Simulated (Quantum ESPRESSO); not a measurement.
Computed results, one entry a study.

```
! title: Al3Ga5N8 (Ga on 62 % of the Al sites, one arrangement): spectral function in the small cell's zone
! method: DFT, LDA, plane waves, ultrasoft GBRV pseudopotentials, scalar-relativistic
! program: Quantum ESPRESSO 7.5
! settings of one run: cutoff 544.2 eV, 6×6×6 k-mesh, fd occupations, smearing width 0.02 eV, gbrv-lda-1.5, 90 bands, photon energies (21.2, 40.8, 150, 1486.7, 8047.8) eV, gaussian fwhm 0.45 eV, lorentzian fwhm at zero 0.1 eV, lorentzian slope 0.03 eV per eV, sample temperature 300 K, light linear, emission gaussian fwhm 0.8 eV, DOS method Gaussian
! cost: 4 runs, 5.1 min in all on 4 MPI ranks of Intel Xeon 6975P-C (Granite Rapids), shared host (the runs of this entry)
! notes: The structure was built from a prototype and need not be the compound’s stable phase. Semilocal Kohn–Sham gaps are too small.
! least gap of the main run, on its meshes and path: 2.56 eV
! valence top among the solved points: 0.00 eV, weight 0.95 at (0.00, 0.00, 0.00) of the small cell's zone
! conduction bottom among the solved points: 2.56 eV, weight 0.98 at (0.00, 0.00, 0.00) of the small cell's zone
! weight of the stored levels near the edges (6 eV each way at most) held by levels of under half a state: 23 %, in 5.5 levels a point
CELL_PARAMETERS angstrom
0.00000 4.45500 4.45500
4.45500 0.00000 4.45500
4.45500 4.45500 0.00000
ATOMIC_POSITIONS crystal
Al 0.00030 0.99970 0.99970
Ga 0.00021 0.99979 0.50021
Ga 0.00021 0.50021 0.99979
Al 0.00000 0.50000 0.50000
Ga 0.50000 0.00000 0.00000
Ga 0.49979 0.99979 0.50021
Ga 0.49979 0.50021 0.99979
Al 0.49970 0.50030 0.50030
N 0.12266 0.12254 0.12254
N 0.12012 0.12979 0.62996
N 0.12012 0.62996 0.12979
N 0.12996 0.62012 0.62012
N 0.63225 0.12254 0.12254
N 0.62254 0.13225 0.62266
N 0.62254 0.62266 0.13225
N 0.62979 0.62012 0.62012
```

[Logs are printed without paths, hosts, clocks, repeated set-up lines and the standing remarks that a program may print on its own settings, such as how far it seeks lower states.]

[Hosts, paths, dates, database ids (printed as entryN), source tags and the programs' standing remarks are cut or masked in the printed files.]

[Maps of the electrostatic potential energy from the unnamed code leave out the sawtooth potential of an applied field or a dipole correction, so their vacuum need not be flat; work functions include it.]
